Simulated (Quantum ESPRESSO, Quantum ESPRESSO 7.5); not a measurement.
**SrCl2 (fluorite type): gap and tunnelling decay against the lattice constant**

Wanted: energy, gap and decay constants of SrCl2 (fluorite type) over a range of lattice constants.

Program: Quantum ESPRESSO 7.5. Level of theory: plane-wave DFT, PBE, GBRV ultrasoft pseudopotentials. Results are calculated unless marked as measured.

This is a report of a sequence of runs, with most program output left out.

The structure was built from a prototype and need not be the compound's stable phase.

## (1) Set-up

The structure is cubic, space group Fm-3m (No. 225). The conventional cell has a = 6.600 Å, b = 6.600 Å, c = 6.600 Å, α = 90.00°, β = 90.00°, γ = 90.00°. Nearest to Sr lie 8 Cl at 2.86 Å. Cl has 4 Sr at 2.86 Å nearest. Farther neighbours and most contacts between anions are not listed.

## (2) Self-consistent run, a = 6.6 Å

pwcond needs a cell whose third axis lies along the current and stands perpendicular to the other two.

Input file a0.scf.in:

```
&control
  prefix = 'a0.scf'
  outdir = './out'
  pseudo_dir = './pseudo'
  calculation = 'scf'
  tprnfor = .true.
/
&system
  ibrav = 0
  nat = 6
  ntyp = 2
  ecutwfc = 40
  ecutrho = 200
  occupations = 'fixed'
  nbnd = 28
/
&electrons
  conv_thr = 1e-09
  mixing_beta = 0.6
  electron_maxstep = 120
/
ATOMIC_SPECIES
  Sr  87.6200  sr_pbe_v1.uspp.F.UPF
  Cl  35.4500  cl_pbe_v1.4.uspp.F.UPF
CELL_PARAMETERS angstrom
  4.66690475583121 0.00000000000000 0.00000000000000
  0.00000000000000 4.66690475583121 0.00000000000000
  0.00000000000000 0.00000000000000 6.60000000000000
ATOMIC_POSITIONS crystal
  Sr  0.000000000000 0.000000000000 0.000000000000
  Cl  0.500000000000 0.000000000000 0.250000000000
  Cl  0.000000000000 0.500000000000 0.250000000000
  Sr  0.500000000000 0.500000000000 0.500000000000
  Cl  0.500000000000 0.000000000000 0.750000000000
  Cl  0.000000000000 0.500000000000 0.750000000000
K_POINTS automatic
  6 6 4 0 0 0
```

Started as:

```console
> OMP_NUM_THREADS=1 mpirun -n 4 pw.x -nk 4 -in a0.scf.in > a0.scf.out
```

Elapsed: 13 s, on 4 MPI ranks of Intel Xeon 6975P-C (Granite Rapids), shared host; peak memory 0.5 GiB; 49 s of CPU time.

This step gave:

```
free energy                          : -3734.7723 eV
valence top, on the run's zero       : 4.916 eV
conduction bottom, on the run's zero : 10.29 eV
gap by band count                    : 5.375 eV
```

## (3) Complex band structure, a = 6.6 Å

ikind = 0 solves one period of the crystal for all kz, real and complex, at each energy and k across. ewind and epsproj trim the two-dimensional plane-wave basis; nz1 sets the subslabs.

Input file a0.cbs.in:

```
&inputcond
  outdir = './out'
  prefixl = 'a0.scf'
  band_file = 'a0.cbs'
  ikind = 0
  ewind = 4.0
  epsproj = 1e-05
  nz1 = 7
  energy0 = 7.56
  denergy = -0.28
/
3
  0.00000000 0.00000000 1.00000000
  0.50000000 0.00000000 1.00000000
  0.50000000 0.50000000 1.00000000
32
```

Started as:

```console
> OMP_NUM_THREADS=1 mpirun -n 4 pwcond.x -in a0.cbs.in > a0.cbs.out
```

Elapsed: 4.4 min, on 4 MPI ranks; peak memory 0.53 GiB; 17 min of CPU time.

Numbers from this step:

```
peak of the smallest κ at the zone centre : 0.328 Å⁻¹
energy of the peak at the zone centre     : 2.52 eV
peak of the smallest κ at (1/2, 0)        : 0.423 Å⁻¹
peak of the smallest κ at (1/2, 1/2)      : 0.498 Å⁻¹
```

K across = (0, 0) in the cell's reciprocal vectors; values within 0.0025 1/Å of each other count once, columns are sorted by size at each energy, a dash where no further value was kept. Im kz of the slowest decaying states against energy, zero at the highest filled level of the SCF mesh:

| energy (eV) | decay 1 (Å⁻¹) | decay 2 (Å⁻¹) | decay 3 (Å⁻¹) |
| --- | --- | --- | --- |
| -1.12 | 0.406 | 0.655 | 1.02 |
| -0.84 | 0.348 | 0.581 | 1.01 |
| -0.28 | 0.098 | 0.324 | 0.969 |
| 0.00 | 0.018 | 0.171 | 0.493 |
| 0.56 | 0.216 | 0.247 | 0.62 |
| 0.84 | 0.256 | 0.27 | 0.655 |
| 1.40 | 0.303 | 0.309 | 0.701 |
| 1.68 | 0.313 | 0.328 | 0.716 |
| 2.24 | 0.326 | 0.354 | 0.735 |
| 2.52 | 0.328 | 0.363 | 0.726 |
| 3.08 | 0.326 | 0.373 | 0.66 |
| 3.36 | 0.321 | 0.375 | 0.624 |
| 3.92 | 0.305 | 0.373 | 0.54 |
| 4.20 | 0.294 | 0.37 | 0.49 |
| 4.76 | 0.26 | 0.356 | 0.364 |
| 5.04 | 0.236 | 0.273 | 0.347 |
| 5.60 | 0.162 | 0.305 | 0.32 |
| 5.88 | 0.086 | 0.15 | 0.16 |
| 6.44 | 0.151 | 0.257 | 0.589 |
| 6.72 | 0.187 | 0.225 | 0.559 |
| 7.28 | 0.122 | 0.206 | 0.482 |
| 7.56 | 0.21 | 0.431 | 1.28 |

K across = (1/2, 0) in the cell's reciprocal vectors; values within 0.0025 1/Å of each other count once, columns are sorted by size at each energy, a dash where no further value was kept. Table of Im kz of the slowest decaying states by energy, zero at the highest filled level of the SCF mesh:

| energy (eV) | decay 1 (Å⁻¹) | decay 2 (Å⁻¹) | decay 3 (Å⁻¹) |
| --- | --- | --- | --- |
| -1.12 | 0.243 | 0.263 | 1.36 |
| -0.84 | 0.383 | 0.396 | 1.34 |
| -0.28 | 0.081 | 0.52 | 0.531 |
| 0.00 | 0.195 | 0.561 | 0.571 |
| 0.56 | 0.296 | 0.616 | 0.625 |
| 0.84 | 0.327 | 0.635 | 0.643 |
| 1.40 | 0.371 | 0.659 | 0.663 |
| 1.68 | 0.386 | 0.666 | - |
| 2.24 | 0.408 | 0.667 | 0.672 |
| 2.52 | 0.415 | 0.662 | 0.672 |
| 3.08 | 0.422 | 0.643 | 0.664 |
| 3.36 | 0.423 | 0.63 | 0.656 |
| 3.92 | 0.419 | 0.593 | 0.634 |
| 4.20 | 0.414 | 0.569 | 0.62 |
| 4.76 | 0.396 | 0.512 | 0.582 |
| 5.04 | 0.381 | 0.478 | 0.558 |
| 5.60 | 0.318 | 0.411 | 0.495 |
| 5.88 | 0.251 | 0.383 | 0.452 |
| 6.44 | 0.317 | 0.332 | 0.689 |
| 6.72 | 0.165 | 0.301 | 0.627 |
| 7.28 | 0.197 | 0.221 | 0.226 |
| 7.56 | 0.28 | 0.299 | 0.789 |

K across = (1/2, 1/2) in the cell's reciprocal vectors; values within 0.0025 1/Å of each other count once, columns are sorted by size at each energy, a dash where no further value was kept. The Im kz of the slowest decaying states by energy, zero at the highest filled level of the SCF mesh:

| energy (eV) | decay 1 (Å⁻¹) | decay 2 (Å⁻¹) | decay 3 (Å⁻¹) |
| --- | --- | --- | --- |
| -1.12 | 0.453 | 0.652 | 1.44 |
| -0.84 | 0.484 | 0.496 | 1.42 |
| -0.28 | 0.181 | 0.201 | 0.526 |
| 0.00 | 0.028 | 0.278 | 0.54 |
| 0.56 | 0.368 | 0.535 | 0.556 |
| 0.84 | 0.399 | 0.56 | 0.607 |
| 1.40 | 0.443 | 0.559 | 0.692 |
| 1.68 | 0.459 | 0.554 | 0.718 |
| 2.24 | 0.483 | 0.538 | 0.751 |
| 2.52 | 0.491 | 0.526 | 0.761 |
| 3.08 | 0.494 | 0.502 | 0.77 |
| 3.36 | 0.473 | 0.506 | 0.771 |
| 3.92 | 0.42 | 0.508 | 0.764 |
| 4.20 | 0.386 | 0.507 | 0.758 |
| 4.76 | 0.292 | 0.502 | 0.739 |
| 5.04 | 0.22 | 0.498 | 0.726 |
| 5.60 | 0.487 | 0.695 | 0.819 |
| 5.88 | 0.48 | 0.676 | 0.774 |
| 6.44 | 0.089 | 0.463 | 0.63 |
| 6.72 | 0.111 | 0.452 | 0.603 |
| 7.28 | 0.413 | 0.428 | 0.532 |
| 7.56 | 0.413 | 0.486 | 0.596 |

## (4) Ground state, a = 6.81 Å

a1.scf.in is the input of step 2 with these lines changed:

```diff
@@ -1,3 +1,3 @@
 &control
-  prefix = 'a0.scf'
+  prefix = 'a1.scf'
   outdir = './out'
@@ -25,5 +25,5 @@
 CELL_PARAMETERS angstrom
-  4.66690475583121 0.00000000000000 0.00000000000000
-  0.00000000000000 4.66690475583121 0.00000000000000
-  0.00000000000000 0.00000000000000 6.60000000000000
+  4.81539717988039 0.00000000000000 0.00000000000000
+  0.00000000000000 4.81539717988039 0.00000000000000
+  0.00000000000000 0.00000000000000 6.81000000000000
 ATOMIC_POSITIONS crystal
```

Started as:

```console
> OMP_NUM_THREADS=1 mpirun -n 4 pw.x -nk 4 -in a1.scf.in > a1.scf.out
```

Elapsed: 17 s, on 4 MPI ranks; peak memory 0.53 GiB.

Read from the output:

| Property | Result |
| --- | --- |
| free energy | -3735.3822 eV |
| valence top, on the run's zero | 3.883 eV |
| conduction bottom, on the run's zero | 9.353 eV |
| gap by band count | 5.469 eV |

## (5) Complex bands with pwcond.x, a = 6.81 Å

a1.cbs.in is the input of step 3 with these lines changed:

```diff
@@ -2,4 +2,4 @@
   outdir = './out'
-  prefixl = 'a0.scf'
-  band_file = 'a0.cbs'
+  prefixl = 'a1.scf'
+  band_file = 'a1.cbs'
   ikind = 0
```

Started as:

```console
> OMP_NUM_THREADS=1 mpirun -n 4 pwcond.x -in a1.cbs.in > a1.cbs.out
```

The job ended after 6.7 min (4 MPI ranks; peak memory 0.53 GiB).

This step gave:

- peak of the smallest κ at the zone centre: 0.335 Å⁻¹
- peak of the smallest κ at (1/2, 0): 0.429 Å⁻¹
- peak of the smallest κ at (1/2, 1/2): 0.505 Å⁻¹

K across = (0, 0) in the cell's reciprocal vectors; values within 0.0025 1/Å of each other count once, columns are sorted by size at each energy, a dash where no further value was kept. The Im kz of the slowest decaying states by energy, zero at the highest filled level of the SCF mesh:

| energy (eV) | decay 1 (Å⁻¹) | decay 2 (Å⁻¹) | decay 3 (Å⁻¹) |
| --- | --- | --- | --- |
| -1.12 | 0.454 | 0.677 | 1.06 |
| -0.84 | 0.417 | 0.613 | 1.04 |
| -0.56 | 0.281 | 0.491 | 1.02 |
| -0.28 | 0.086 | 0.309 | 0.998 |
| 0.00 | 0.02 | 0.171 | 0.516 |
| 0.28 | 0.167 | 0.218 | 0.599 |
| 0.56 | 0.227 | 0.252 | 0.651 |
| 0.84 | 0.268 | 0.277 | 0.687 |
| 1.40 | 0.311 | 0.323 | 0.735 |
| 1.68 | 0.321 | 0.341 | 0.75 |
| 1.96 | 0.328 | 0.356 | 0.761 |
| 2.24 | 0.333 | 0.367 | 0.768 |
| 2.52 | 0.335 | 0.375 | 0.752 |
| 2.80 | 0.334 | 0.381 | 0.72 |
| 3.08 | 0.331 | 0.384 | 0.687 |
| 3.36 | 0.325 | 0.386 | 0.65 |
| 3.64 | 0.316 | 0.385 | 0.611 |
| 3.92 | 0.305 | 0.382 | 0.567 |
| 4.20 | 0.29 | 0.377 | 0.519 |
| 4.48 | 0.27 | 0.37 | 0.464 |
| 4.76 | 0.245 | 0.361 | 0.399 |
| 5.04 | 0.212 | 0.315 | 0.35 |
| 5.60 | 0.054 | 0.305 | 0.319 |
| 5.88 | 0.191 | 0.247 | 0.298 |
| 6.16 | 0.273 | 0.634 | 1.34 |
| 6.44 | 0.149 | 0.241 | 0.605 |
| 6.72 | 0.191 | 0.2 | 0.571 |
| 7.00 | 0.141 | 0.213 | 0.531 |
| 7.28 | 0.223 | 0.483 | 1.25 |
| 7.56 | 0.224 | 0.423 | 1.23 |

## (6) Ground state, a = 7.021 Å

a2.scf.in is the input of step 4 with these lines changed:

```diff
@@ -1,3 +1,3 @@
 &control
-  prefix = 'a1.scf'
+  prefix = 'a2.scf'
   outdir = './out'
@@ -25,5 +25,5 @@
 CELL_PARAMETERS angstrom
-  4.81539717988039 0.00000000000000 0.00000000000000
-  0.00000000000000 4.81539717988039 0.00000000000000
-  0.00000000000000 0.00000000000000 6.81000000000000
+  4.96459671071075 0.00000000000000 0.00000000000000
+  0.00000000000000 4.96459671071075 0.00000000000000
+  0.00000000000000 0.00000000000000 7.02100000000000
 ATOMIC_POSITIONS crystal
```

Started as:

```console
> OMP_NUM_THREADS=1 mpirun -n 4 pw.x -nk 4 -in a2.scf.in > a2.scf.out
```

Run time: 15 s. Hardware: 4 MPI ranks; peak memory 0.54 GiB; 59 s of CPU time.

Read from the output:

- free energy: -3735.5792 eV
- valence top, on the run's zero: 2.981 eV
- conduction bottom, on the run's zero: 8.251 eV
- gap by band count: 5.270 eV

The run needed 9 iterations to bring the estimated error under 1e-09 Ry.

## (7) Complex bands with pwcond.x, a = 7.021 Å

a2.cbs.in is the input of step 5 with these lines changed:

```diff
@@ -2,4 +2,4 @@
   outdir = './out'
-  prefixl = 'a1.scf'
-  band_file = 'a1.cbs'
+  prefixl = 'a2.scf'
+  band_file = 'a2.cbs'
   ikind = 0
```

Started as:

```console
> OMP_NUM_THREADS=1 mpirun -n 4 pwcond.x -in a2.cbs.in > a2.cbs.out
```

Wall time 6.9 min (4 MPI ranks); peak memory 0.58 GiB; 27 min of CPU time.

This step gave:

- peak of the smallest κ at the zone centre: 0.338 Å⁻¹
- energy of the peak at the zone centre: 2.24 eV
- peak of the smallest κ at (1/2, 0): 0.434 Å⁻¹
- peak of the smallest κ at (1/2, 1/2): 0.508 Å⁻¹

K across = (0, 0) in the cell's reciprocal vectors; values within 0.0025 1/Å of each other count once, columns are sorted by size at each energy, a dash where no further value was kept. Im kz of the slowest decaying states against energy, zero at the highest filled level of the SCF mesh:

| energy (eV) | decay 1 (Å⁻¹) | decay 2 (Å⁻¹) | decay 3 (Å⁻¹) |
| --- | --- | --- | --- |
| -1.12 | 0.491 | 0.691 | 1.08 |
| -0.84 | 0.474 | 0.637 | 1.06 |
| -0.56 | 0.382 | 0.533 | 1.04 |
| -0.28 | 0.069 | 0.267 | 1.02 |
| 0.00 | 0.021 | 0.17 | 0.536 |
| 0.28 | 0.175 | 0.222 | 0.626 |
| 0.56 | 0.238 | 0.257 | 0.681 |
| 0.84 | 0.28 | 0.283 | 0.719 |
| 1.12 | 0.303 | 0.312 | 0.746 |
| 1.40 | 0.317 | 0.336 | 0.766 |
| 1.68 | 0.327 | 0.354 | 0.782 |
| 1.96 | 0.334 | 0.369 | 0.793 |
| 2.24 | 0.338 | 0.38 | 0.8 |
| 2.52 | 0.338 | 0.388 | 0.772 |
| 2.80 | 0.336 | 0.393 | 0.74 |
| 3.08 | 0.331 | 0.395 | 0.706 |
| 3.36 | 0.322 | 0.396 | 0.669 |
| 3.64 | 0.31 | 0.394 | 0.63 |
| 3.92 | 0.295 | 0.39 | 0.587 |
| 4.20 | 0.273 | 0.384 | 0.539 |
| 4.48 | 0.245 | 0.375 | 0.485 |
| 4.76 | 0.206 | 0.364 | 0.421 |
| 5.04 | 0.145 | 0.341 | 0.351 |
| 5.32 | 0.225 | 0.334 | 0.393 |
| 5.60 | 0.313 | 0.321 | 0.418 |
| 5.88 | 0.225 | 0.283 | 0.288 |
| 6.16 | 0.075 | 0.257 | 0.645 |
| 6.44 | 0.153 | 0.216 | 0.612 |
| 6.72 | 0.158 | 0.208 | 0.573 |
| 7.00 | 0.01 | 0.23 | 0.526 |
| 7.28 | 0.237 | 0.468 | 1.20 |
| 7.56 | 0.234 | 0.39 | 1.18 |

K across = (1/2, 0) in the cell's reciprocal vectors; values within 0.0025 1/Å of each other count once, columns are sorted by size at each energy, a dash where no further value was kept. Table of Im kz of the slowest decaying states by energy, zero at the highest filled level of the SCF mesh:

| energy (eV) | decay 1 (Å⁻¹) | decay 2 (Å⁻¹) | decay 3 (Å⁻¹) |
| --- | --- | --- | --- |
| -1.12 | 0.077 | 1.44 | 1.46 |
| -0.84 | 0.303 | 0.313 | 1.42 |
| -0.56 | 0.44 | 0.46 | 1.41 |
| -0.28 | 0.519 | 0.543 | 1.38 |
| 0.00 | 0.186 | 0.573 | 0.6 |
| 0.28 | 0.256 | 0.612 | 0.641 |
| 0.56 | 0.303 | 0.64 | 0.672 |
| 0.84 | 0.337 | 0.661 | 0.695 |
| 1.40 | 0.384 | 0.687 | 0.726 |
| 1.68 | 0.4 | 0.693 | 0.735 |
| 1.96 | 0.412 | 0.696 | 0.74 |
| 2.24 | 0.422 | 0.695 | 0.743 |
| 2.52 | 0.428 | 0.691 | 0.743 |
| 2.80 | 0.432 | 0.684 | 0.74 |
| 3.08 | 0.434 | 0.674 | 0.735 |
| 3.36 | 0.434 | 0.66 | 0.727 |
| 3.64 | 0.432 | 0.644 | 0.717 |
| 3.92 | 0.427 | 0.624 | 0.704 |
| 4.20 | 0.421 | 0.6 | 0.689 |
| 4.48 | 0.411 | 0.573 | 0.67 |
| 4.76 | 0.399 | 0.542 | 0.648 |
| 5.04 | 0.383 | 0.507 | 0.622 |
| 5.60 | 0.325 | 0.428 | 0.552 |
| 5.88 | 0.265 | 0.389 | 0.504 |
| 6.16 | 0.15 | 0.352 | 0.439 |
| 6.44 | 0.313 | 0.34 | 0.673 |
| 6.72 | 0.037 | 0.263 | 0.584 |
| 7.00 | 0.169 | 0.219 | 0.24 |
| 7.28 | 0.295 | 0.338 | 0.69 |
| 7.56 | 0.06 | 0.283 | 0.374 |

K across = (1/2, 1/2) in the cell's reciprocal vectors; values within 0.0025 1/Å of each other count once, columns are sorted by size at each energy, a dash where no further value was kept. Table of Im kz of the slowest decaying states by energy, zero at the highest filled level of the SCF mesh:

| energy (eV) | decay 1 (Å⁻¹) | decay 2 (Å⁻¹) | decay 3 (Å⁻¹) |
| --- | --- | --- | --- |
| -1.12 | 0.42 | 0.751 | 1.46 |
| -0.84 | 0.47 | 0.626 | 1.44 |
| -0.28 | 0.099 | 0.136 | 0.533 |
| 0.00 | 0.032 | 0.249 | 0.553 |
| 0.56 | 0.36 | 0.575 | 1.32 |
| 0.84 | 0.394 | 0.583 | 0.647 |
| 1.40 | 0.444 | 0.585 | 0.73 |
| 1.68 | 0.461 | 0.582 | 0.755 |
| 2.24 | 0.487 | 0.568 | 0.785 |
| 2.52 | 0.496 | 0.557 | 0.793 |
| 3.08 | 0.508 | 0.526 | 0.799 |
| 3.36 | 0.506 | 0.511 | 0.797 |
| 3.92 | 0.455 | 0.514 | 0.787 |
| 4.20 | 0.422 | 0.513 | 0.779 |
| 4.76 | 0.335 | 0.508 | 0.756 |
| 5.04 | 0.273 | 0.504 | 0.741 |
| 5.60 | 0.494 | 0.704 | 0.789 |
| 5.88 | 0.488 | 0.681 | 0.736 |
| 6.44 | 0.093 | 0.475 | 0.602 |
| 6.72 | 0.099 | 0.468 | 0.504 |
| 7.28 | 0.454 | 0.491 | 0.554 |
| 7.56 | 0.412 | 0.446 | 0.47 |

## (8) SCF with pw.x, a = 7.231 Å

a3.scf.in is the input of step 6 with these lines changed:

```diff
@@ -1,3 +1,3 @@
 &control
-  prefix = 'a2.scf'
+  prefix = 'a3.scf'
   outdir = './out'
@@ -25,5 +25,5 @@
 CELL_PARAMETERS angstrom
-  4.96459671071075 0.00000000000000 0.00000000000000
-  0.00000000000000 4.96459671071075 0.00000000000000
-  0.00000000000000 0.00000000000000 7.02100000000000
+  5.11308913475992 0.00000000000000 0.00000000000000
+  0.00000000000000 5.11308913475992 0.00000000000000
+  0.00000000000000 0.00000000000000 7.23100000000000
 ATOMIC_POSITIONS crystal
```

Started as:

```console
> OMP_NUM_THREADS=1 mpirun -n 4 pw.x -nk 4 -in a3.scf.in > a3.scf.out
```

Elapsed: 15 s, on 4 MPI ranks; peak memory 0.46 GiB; 57 s of CPU time.

Numbers from this step:

- free energy: -3735.4701 eV
- valence top, on the run's zero: 2.198 eV
- conduction bottom, on the run's zero: 7.134 eV
- gap by band count: 4.936 eV

## (9) Complex band structure, a = 7.231 Å

a3.cbs.in is the input of step 7 with these lines changed:

```diff
@@ -2,4 +2,4 @@
   outdir = './out'
-  prefixl = 'a2.scf'
-  band_file = 'a2.cbs'
+  prefixl = 'a3.scf'
+  band_file = 'a3.cbs'
   ikind = 0
```

Started as:

```console
> OMP_NUM_THREADS=1 mpirun -n 4 pwcond.x -in a3.cbs.in > a3.cbs.out
```

Run time: 7 min. Hardware: 4 MPI ranks; peak memory 0.62 GiB; 28 min of CPU time.

This step gave:

- peak of the smallest κ at the zone centre: 0.34 Å⁻¹
- peak of the smallest κ at (1/2, 0): 0.439 Å⁻¹
- peak of the smallest κ at (1/2, 1/2): 0.513 Å⁻¹

(Part 1 of 2 ends here.)

[Logs are printed without paths, hosts, clocks, repeated set-up lines and the standing remarks that a program may print on its own settings, such as how far it seeks lower states.]

[Hosts, paths, dates, database ids (printed as entryN), source tags and the programs' standing remarks are cut or masked in the printed files.]

[Maps of the electrostatic potential energy from the unnamed code leave out the sawtooth potential of an applied field or a dipole correction, so their vacuum need not be flat; planar profiles and work functions include it.]
